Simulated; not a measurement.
# The stack of 1T-SnSe2 under Ga2Se2, shifted by two thirds of the diagonal between two gates

Aim: screening and gap of the neutral stack of 1T-SnSe2 under Ga2Se2, shifted by two thirds of the diagonal between oppositely charged gates.

Calculated with an electronic-structure code; plane-wave DFT, PBE-D3(BJ), built-in PAW, in the first sound run; inputs show where later runs differ.

Most raw output is cut from this account.

## Step 1: The starting structure

The cell holds 7 atoms: 4 Se, 1 Sn and 2 Ga. Cell: a = 3.846 Å, b = 3.846 Å, c = 50.580 Å, α = 90.0°, β = 90.0°, γ = 120.0°. Regions: layer 1: 1T-SnSe2, 3 atoms (2 Se and 1 Sn); layer 2: Ga2Se2, 4 atoms (2 Se and 2 Ga). Vacuum lies along c.

## Step 2: Relaxation

The starting cell is a guess, so the in-plane lattice and the atoms are relaxed first, with the slab cut off from its images along the normal.

Input file input.yaml:

```yaml
crystal:
  lattice:
    - [3.846, 0.0, 0.0]
    - [-1.923, 3.330733703, 0.0]
    - [0.0, 0.0, 50.5795940217]
  atoms:
    - { symbol: Se, position: [0.6666666667, 0.3333333333, 0.4033247082] }
    - { symbol: Sn, position: [0.0, 0.0, 0.4241877567] }
    - { symbol: Se, position: [0.3333333333, 0.6666666667, 0.4450508051] }
    - { symbol: Se, position: [0.0, 0.0, 0.5063403442] }
    - { symbol: Ga, position: [0.6666666667, 0.3333333333, 0.5273874187] }
    - { symbol: Ga, position: [0.6666666667, 0.3333333333, 0.5756282172] }
    - { symbol: Se, position: [0.0, 0.0, 0.5966752918] }
  periodic: [true, true, false]
kpoints:
  mp_grid: { grid: [12, 12, 1] }
hamiltonian:
  xc: pbe
  dispersion: d3bj
scf:
  occupations: { method: fermi_dirac, width: 0.05 }
  convergence: { dr2_threshold: 1.0e-09 }
relax:
  f_tol: 0.004
  max_steps: 90
  cell: {}
output:
  write_potential: true
  write_density: true
  volumetric_format: npy
```

Started as:

```
$ dft run input.yaml --threads 4 --pin off --max-ram 12288MiB --backend cpu --events-out ev --progress --plain --runs-dir out
```

Run time: 3.1 min. Hardware: 4 threads of Arm Neoverse V2, shared host; peak memory 1.5 GiB; 12 min of CPU time.

The steps of the relaxation:

```csv
step,energy less that of the first step (eV),largest force component (eV/Å),volume (Å³)
1,0.0000,5.4652,647.92
2,-1.8387,3.2942,656.26
3,-2.7059,1.4804,654.44
4,-2.9401,0.2076,645.00
5,-2.9886,0.0862,641.00
6,-2.9982,0.1062,632.54
7,-3.0005,0.0225,633.06
8,-3.0006,0.0049,632.39
9,-3.0006,0.0003,632.44
10*,-2.9998,0.0004,632.44
```

Relaxation steps marked * repeat the geometry before them on a plane-wave basis chosen anew for their cell, so energy and pressure can jump there.

Forces are held to the 6 operations that the run works with; a distortion that breaks them can't arise in this run.

```csv
cell as run,before,after,change
a (Å),3.846,3.800,-1.2 %
b (Å),3.846,3.800,-1.2 %
```

The atoms that moved most (Å, along periodic axes as changes of fractional coordinates times the final cell, across vacuum about the mean position):

```csv
atom,dx,dy,dz,length
Se1,0.000,0.000,-0.896,0.896
Se7,0.000,0.000,0.364,0.364
Sn2,0.000,0.000,-0.345,0.345
Ga6,0.000,0.000,0.261,0.261
Ga5,0.000,0.000,0.255,0.255
Se3,0.000,0.000,0.206,0.206
Se4,0.000,0.000,0.156,0.156
```

Numbers from this step:

| Item | Value |
| --- | --- |
| energy at zero smearing | -35471.8085 eV |

The lattice constant a goes from 3.846 to 3.800 Å.

## Step 3: Gated layer, displacement field 0, start network

The slab is cut off from its images along the normal. Two sheets of opposite charge stand for the gates, so the stack stays neutral in a displacement field; barriers ahead of the sheets keep electrons from leaking to them. The uncharged case sets the zero.

The cell differs from the one that the last finished run ended in (c 50.580 → 50.840 Å).

Input file input.yaml:

```yaml
crystal:
  lattice:
    - [3.7997727291, 0.0, 0.0]
    - [-1.8998863646, 3.290699712, 0.0]
    - [0.0, 0.0, 50.840090062]
  atoms:
    - { symbol: Se, position: [0.6666666667, 0.3333333333, 0.3914233821] }
    - { symbol: Sn, position: [0.0, 0.0, 0.4230196493] }
    - { symbol: Se, position: [0.3333333333, 0.6666666667, 0.454619227] }
    - { symbol: Se, position: [0.0, 0.0, 0.514614416] }
    - { symbol: Ga, position: [0.6666666667, 0.3333333333, 0.5374933737] }
    - { symbol: Ga, position: [0.6666666667, 0.3333333333, 0.5856128724] }
    - { symbol: Se, position: [0.0, 0.0, 0.6085766179] }
  periodic: [true, true, false]
  symmetry: { detect: true }
kpoints:
  mp_grid: { grid: [24, 24, 1] }
  band_path:
    path: [[0, 0, 0], [0.5, 0, 0], [0.33333333, 0.33333333, 0], [0, 0, 0]]
    npoints: 16
hamiltonian:
  xc: pbe
  dispersion: d3bj
scf:
  occupations: { method: fermi_dirac, width: 0.02585 }
  convergence: { dr2_threshold: 1.0e-10 }
output:
  forces: true
  eigenvalues: true
  dos: { projected: true, e_range: [-3, 3], de: 0.01 }
  write_potential: true
  write_density: true
  volumetric_format: npy
  elf: true
external_charges:
  - { charge: 0, barrier: 10, axis: 3, height: 35.44, sigma: 0.25 }
  - { charge: 0, barrier: 10, axis: 3, height: 15.4, sigma: 0.25 }
```

Wall time 2.4 min (4 threads); peak memory 2.6 GiB.

Numbers from this step:

| Quantity | Value |
| --- | --- |
| gap along the path | 0.4354 eV |
| smallest direct gap along the path | 1.100 eV |
| gap, the smaller of path and mesh | 0.4354 eV |
| potential beyond the upper barrier and gate, less the barrier, from the Fermi level | 5.368 eV |

Running mean over a fixed 2.7 Å (it still follows the layers) of the planar mean; beyond a gate it holds the 10 eV model barrier. The electron's electrostatic potential energy less the Fermi level by z:

```csv
z (Å),electron's electrostatic potential energy less the Fermi level (eV)
4,15.4
6,15.4
8,15.4
10,15.4
12,15.4
14,15.1
16,8.15
18,4.41
20,-1.78
22,-3.23
24,0.953
26,-1.89
28,-1.67
30,-3.15
32,1.77
34,5.56
36,12.5
38,15.4
40,15.4
42,15.4
44,15.4
46,15.4
```

The density of states has structure finer than the step of the table below, so its rows give means over 0.1 eV, whole bins alone (the curve runs from -3 to 2.19 eV). Peaks (eV: height): -2.49: 8.10, -2.26: 8.27, -2.13: 16.1, -1.57: 8.66, -1.39: 9.88, -1.21: 11.1, -1.11: 8.13.

Table of density of states by energy, zero at the Fermi level of the run, which the smearing sets inside the gap; means over each step:

energy (eV), density of states (states/eV a cell) and a bar:
```
     -2.9        5.0 #################
     -2.8        5.8 ####################
     -2.7        4.8 #################
     -2.6        4.4 ###############
     -2.5        5.9 #####################
     -2.4        5.8 ####################
     -2.3        6.9 ########################
     -2.2        6.3 ######################
     -2.1        8.6 ##############################
     -2.0        5.3 ###################
     -1.9        4.0 ##############
     -1.8        5.2 ##################
     -1.7        6.0 #####################
     -1.6        6.6 #######################
     -1.5        6.3 ######################
     -1.4        8.0 ############################
     -1.3        5.7 ####################
     -1.2        7.4 ##########################
     -1.1        6.4 ######################
     -1.0        4.9 #################
     -0.9        4.3 ###############
     -0.8        3.1 ###########
     -0.7        2.7 #########
     -0.6        3.1 ###########
     -0.5        1.2 ####
     -0.4        1.3 ####
     -0.3        2.8 ##########
     -0.2        0.6 ##
     -0.1        0.0 
      0.0        0.0 
      0.1        0.0 
      0.2        0.2 #
      0.3        0.7 ##
      0.4        0.7 ##
      0.5        0.7 ###
      0.6        0.8 ###
      0.7        0.8 ###
      0.8        0.9 ###
      0.9        1.0 ###
      1.0        1.1 ####
      1.1        1.4 #####
      1.2        2.4 ########
      1.3        2.5 #########
      1.4        1.5 #####
      1.5        1.3 ####
      1.6        1.2 ####
      1.7        1.5 #####
      1.8        1.4 #####
      1.9        1.5 #####
      2.0        2.2 ########
      2.1        2.2 ########
```

Projected DOS per atom over height of the atomic layer and energy from the Fermi level. Layers: Se Sn Se Se Ga Ga Se from below.

Values in states/eV, 22 rows by 7 columns, each cell a mean:
```
0.03 0.04 0.02 0.40 0.58 0.61 0.40
0.26 0.31 0.26 0.16 0.21 0.20 0.14
0.38 0.46 0.37 0.01 0.02 0.01 0.02
0.57 0.63 0.56 0.01 0.03 0.01 0.02
0.53 0.58 0.52 0.01 0.03 0.01 0.01
0.30 0.34 0.29 0.00 0.01 0.00 0.00
0.23 0.28 0.23 0.00 0.01 0.00 0.00
0.20 0.23 0.20 0.00 0.01 0.00 0.00
0.07 0.08 0.07 0.00 0.00 0.00 0.00
0.00 0.00 0.00 0.00 0.00 0.00 0.00
0.09 0.02 0.12 0.54 0.16 0.17 0.49
0.48 0.01 0.47 0.35 0.14 0.13 0.27
1.05 0.04 1.03 0.32 0.15 0.14 0.22
1.81 0.10 1.76 0.48 0.21 0.20 0.49
1.90 0.14 1.98 0.91 0.36 0.29 0.85
1.97 0.17 2.05 0.96 0.50 0.38 1.18
1.19 0.19 1.07 0.98 0.55 0.51 1.35
0.67 0.22 0.58 1.13 0.37 0.42 1.37
0.93 0.33 0.69 2.11 0.38 0.53 2.27
0.82 0.38 0.61 1.73 0.46 0.46 1.67
0.69 0.44 0.67 1.07 0.37 0.38 1.06
1.08 0.65 1.11 1.06 0.44 0.47 1.08
```
Columns: height of the atomic layer (Å) from 19.9 to 30.9 (not evenly spaced); rows upwards: energy from the Fermi level (eV) from -2.98 to 2.17.

Electronic bands along the path, in eV, zero at the Fermi level of the run, which the smearing sets inside the gap:

```csv
point,band 49,band 50,band 51,band 52,band 53,band 54,band 55,band 56
Γ,-0.94,-0.60,-0.60,-0.41,1.09,1.79,2.42,2.67
halfway,-1.61,-1.41,-0.65,-0.51,1.29,2.35,2.53,3.70
M,-2.13,-1.82,-1.22,-0.91,0.19,1.81,1.89,3.50
halfway,-2.05,-1.83,-1.45,-1.22,0.96,2.45,2.54,3.97
K,-2.02,-1.86,-1.52,-1.48,1.26,2.19,2.83,4.24
halfway,-2.00,-1.49,-1.11,-0.55,1.63,2.99,3.03,3.88
Γ,-0.94,-0.60,-0.60,-0.41,1.09,1.79,2.42,2.67
```

Electrostatic potential energy in the ca plane at fractional y = 0.333, with atoms of Se and Ga within 0.2 Å of it. With pseudopotentials it is smooth inside the atoms' cores, unlike the true potential.

Values in eV, 6 rows by 16 columns, each cell a mean:
```
 -9 -18  -6  -4  -3  -1  -1  -5 -17  -9 -11 -16  -4  -1   0   0
-17 -17  -9  -2  -1  -1  -1  -9 -28 -19 -21 -27  -6  -1   0   0
-16 -20  -8  -3  -2  -1  -1  -8 -27 -17 -19 -26  -6  -1   0   0
 -6 -12  -6  -5  -4  -1  -1  -5 -11  -6  -7 -11  -4  -1   0   0
 -1  -3 -11  -9  -8  -2  -2  -8  -4  -2  -2  -5  -7  -2   0   0
 -2  -4 -10  -8  -6  -2  -2  -7  -5  -3  -3  -5  -6  -1   0   0
```
Columns run along c (16.0 Å, from fractional 0.37 to 0.68 of the cell; values clipped at the 3rd and 97th percentile), rows up along a (3.8 Å). Atoms in or near the plane, at fractional coordinates: Se at (0.39, 0.67), Ga at (0.54, 0.67), Ga at (0.59, 0.67).

ELF in the ca plane at fractional y = 0.333, with atoms of Se and Ga within 0.2 Å of it. It is the smooth field of the valence electrons, not physical close to the nuclei.

Ten even steps from '0' (0.00) to '9' (0.86), each cell a mean:
```
00000000000000136888887532234443100245543335
00000000000001358999788731111110000013321235
00000000000001369996358741000000000012210025
00000000000001469996248741000000000012210015
00000000000001368998778731011110000012221135
00000000000000136899888532234442100235533235
00000000000000012456665322467765201467764322
00000000000000000011222223478886302677775310
00000000000000000001122223478887302677775210
00000000000000002345654322467775201567764322
```
Columns run along c (16.0 Å, from fractional 0.25 to 0.56 of the cell), rows up along a (3.8 Å). Atoms in or near the plane, at fractional coordinates: Se at (0.39, 0.67), Ga at (0.54, 0.67).

Valence density in the ca plane at fractional y = 0.333, with atoms of Se and Ga within 0.2 Å of it. It is the smooth field of the valence electrons, not physical close to the nuclei.

Ten steps, logarithmic in the rise over the least value, from '0' (0 e/Å³) to '9' (27 e/Å³), each cell a mean:
```
00000000000000000012221110000000000001111111
00000000000000000124542110000000000000124421
00000000000000000147983210000000000000159952
00000000000000000148983210000000000000159952
00000000000000000125652110000000000000135531
00000000000000000012222110000000000001112211
00000000000000000001111111111110000011111100
00000000000000000000001111112111000011111000
00000000000000000000000111112111000011111000
00000000000000000000111111111110000011111000
```
Columns run along c (16.0 Å, from fractional 0.25 to 0.56 of the cell), rows up along a (3.8 Å). Atoms in or near the plane, at fractional coordinates: Se at (0.39, 0.67), Ga at (0.54, 0.67).

The gap, the smaller of path and mesh, is 0.435 eV.

## Step 4: Gated layer, displacement field 0.905 V/nm

Edit input.yaml of step 3 so:

```diff
@@ -29,3 +29,2 @@
   eigenvalues: true
-  dos: { projected: true, e_range: [-3, 3], de: 0.01 }
   write_potential: true
@@ -33,5 +32,6 @@
   volumetric_format: npy
-  elf: true
 external_charges:
   - { charge: 0, barrier: 10, axis: 3, height: 35.44, sigma: 0.25 }
+  - { charge: -0.006252, axis: 3, height: 36.94, sigma: 0.5 }
   - { charge: 0, barrier: 10, axis: 3, height: 15.4, sigma: 0.25 }
+  - { charge: 0.006252, axis: 3, height: 13.9, sigma: 0.5 }
```

The job ended after 2.3 min (4 threads; peak memory 2.2 GiB).

This step gave:

| Property | Result |
| --- | --- |
| gap along the path | 0.3627 eV |
| gap, the smaller of path and mesh | 0.3627 eV |
| potential beyond the upper barrier and gate, less the barrier, from the Fermi level | 5.868 eV |

Electronic bands along the path, in eV, zero at the Fermi level of the run, which the smearing sets inside the gap:

```csv
point,band 49,band 50,band 51,band 52,band 53,band 54,band 55,band 56
Γ,-0.90,-0.63,-0.63,-0.38,1.08,1.81,2.47,2.63
halfway,-1.56,-1.43,-0.69,-0.47,1.25,2.39,2.58,3.66
M,-2.08,-1.79,-1.23,-0.94,0.16,1.85,1.94,3.47
halfway,-2.02,-1.79,-1.48,-1.25,0.93,2.50,2.58,4.00
K,-1.98,-1.81,-1.56,-1.51,1.22,2.24,2.87,4.28
halfway,-2.03,-1.52,-1.13,-0.52,1.60,3.04,3.08,3.92
Γ,-0.90,-0.63,-0.63,-0.38,1.08,1.81,2.47,2.63
```

The gap, the smaller of path and mesh, is 0.363 eV.

## Step 5: Gated layer, displacement field 1.81 V/nm

Edit input.yaml of step 4 so:

```diff
@@ -34,4 +34,4 @@
   - { charge: 0, barrier: 10, axis: 3, height: 35.44, sigma: 0.25 }
-  - { charge: -0.006252, axis: 3, height: 36.94, sigma: 0.5 }
+  - { charge: -0.012504, axis: 3, height: 36.94, sigma: 0.5 }
   - { charge: 0, barrier: 10, axis: 3, height: 15.4, sigma: 0.25 }
-  - { charge: 0.006252, axis: 3, height: 13.9, sigma: 0.5 }
+  - { charge: 0.012504, axis: 3, height: 13.9, sigma: 0.5 }
```

It took 2.3 min on 4 threads; peak memory 2.2 GiB; 9 min of CPU time.

The gap, the smaller of path and mesh, is 0.290 eV.

## Step 6: Gated layer, displacement field 2.71 V/nm

Edit input.yaml of step 5 so:

```diff
@@ -34,4 +34,4 @@
   - { charge: 0, barrier: 10, axis: 3, height: 35.44, sigma: 0.25 }
-  - { charge: -0.012504, axis: 3, height: 36.94, sigma: 0.5 }
+  - { charge: -0.018756, axis: 3, height: 36.94, sigma: 0.5 }
   - { charge: 0, barrier: 10, axis: 3, height: 15.4, sigma: 0.25 }
-  - { charge: 0.012504, axis: 3, height: 13.9, sigma: 0.5 }
+  - { charge: 0.018756, axis: 3, height: 13.9, sigma: 0.5 }
```

Run time: 2.2 min. Hardware: 4 threads; peak memory 2.2 GiB; 8.7 min of CPU time.

The gap, the smaller of path and mesh, is 0.220 eV.

## Step 7: Gated layer, displacement field 3.62 V/nm

Edit input.yaml of step 6 so:

```diff
@@ -29,2 +29,3 @@
   eigenvalues: true
+  dos: { projected: true, e_range: [-3, 3], de: 0.01 }
   write_potential: true
@@ -32,6 +33,7 @@
   volumetric_format: npy
+  elf: true
 external_charges:
   - { charge: 0, barrier: 10, axis: 3, height: 35.44, sigma: 0.25 }
-  - { charge: -0.018756, axis: 3, height: 36.94, sigma: 0.5 }
+  - { charge: -0.025008, axis: 3, height: 36.94, sigma: 0.5 }
   - { charge: 0, barrier: 10, axis: 3, height: 15.4, sigma: 0.25 }
-  - { charge: 0.018756, axis: 3, height: 13.9, sigma: 0.5 }
+  - { charge: 0.025008, axis: 3, height: 13.9, sigma: 0.5 }
```

Elapsed: 2.3 min, on 4 threads; peak memory 2.6 GiB; 9 min of CPU time.

The gap, the smaller of path and mesh, is 0.159 eV.

## Step 8: Gated layer, displacement field -1.81 V/nm

Edit input.yaml of step 7 so:

```diff
@@ -36,4 +36,4 @@
   - { charge: 0, barrier: 10, axis: 3, height: 35.44, sigma: 0.25 }
-  - { charge: -0.025008, axis: 3, height: 36.94, sigma: 0.5 }
+  - { charge: 0.012504, axis: 3, height: 36.94, sigma: 0.5 }
   - { charge: 0, barrier: 10, axis: 3, height: 15.4, sigma: 0.25 }
-  - { charge: 0.025008, axis: 3, height: 13.9, sigma: 0.5 }
+  - { charge: -0.012504, axis: 3, height: 13.9, sigma: 0.5 }
```

The job ended after 2.3 min (4 threads; peak memory 2.6 GiB).

The gap, the smaller of path and mesh, is 0.576 eV.

## Step 9: The series together

This step: plane-wave DFT, PBE-D3(BJ), built-in PAW; response to a displacement field between two gates.

The potential behind each gate is read from every run and counted from the uncharged case.

This step gave:

```yaml
electrostatic_distance_between_the_gates: 10.83 Å
geometric_distance_between_the_gates: 23.04 Å
```

Electron's potential behind the upper gate less behind the lower, less the value without field. Table of step of the electron's potential energy between the gates by displacement field D/eps0:

```csv
displacement field D/eps0 (V/nm),step of the electron's potential energy between the gates (eV)
-1.81,-1.97
0.00,0
0.90,0.984
1.81,1.97
2.71,2.94
3.62,3.90
```

The smaller of the gaps on the path and on the k-mesh, counted as 0 under 0.03 eV. The gap by displacement field D/eps0:

```csv
displacement field D/eps0 (V/nm),gap (eV)
-1.81,0.576
0.00,0.435
0.90,0.363
1.81,0.29
2.71,0.220
3.62,0.159
```

By hand: 3.62 V/nm over the 23.04 Å between the sheets would give 8.34 V in vacuum; the run has 3.90 V, as over 10.79 Å.

(Continued in part 2 of 2.)

[Logs are printed without paths, hosts, clocks, repeated set-up lines and the standing remarks that a program may print on its own settings, such as how far it seeks lower states.]

[Hosts, paths, dates, database ids (printed as entryN), source tags and the programs' standing remarks are cut or masked in the printed files.]

[Maps of the electrostatic potential energy from the program leave out the sawtooth potential of an applied field or a dipole correction, so their vacuum need not be flat; planar profiles and work functions include it.]
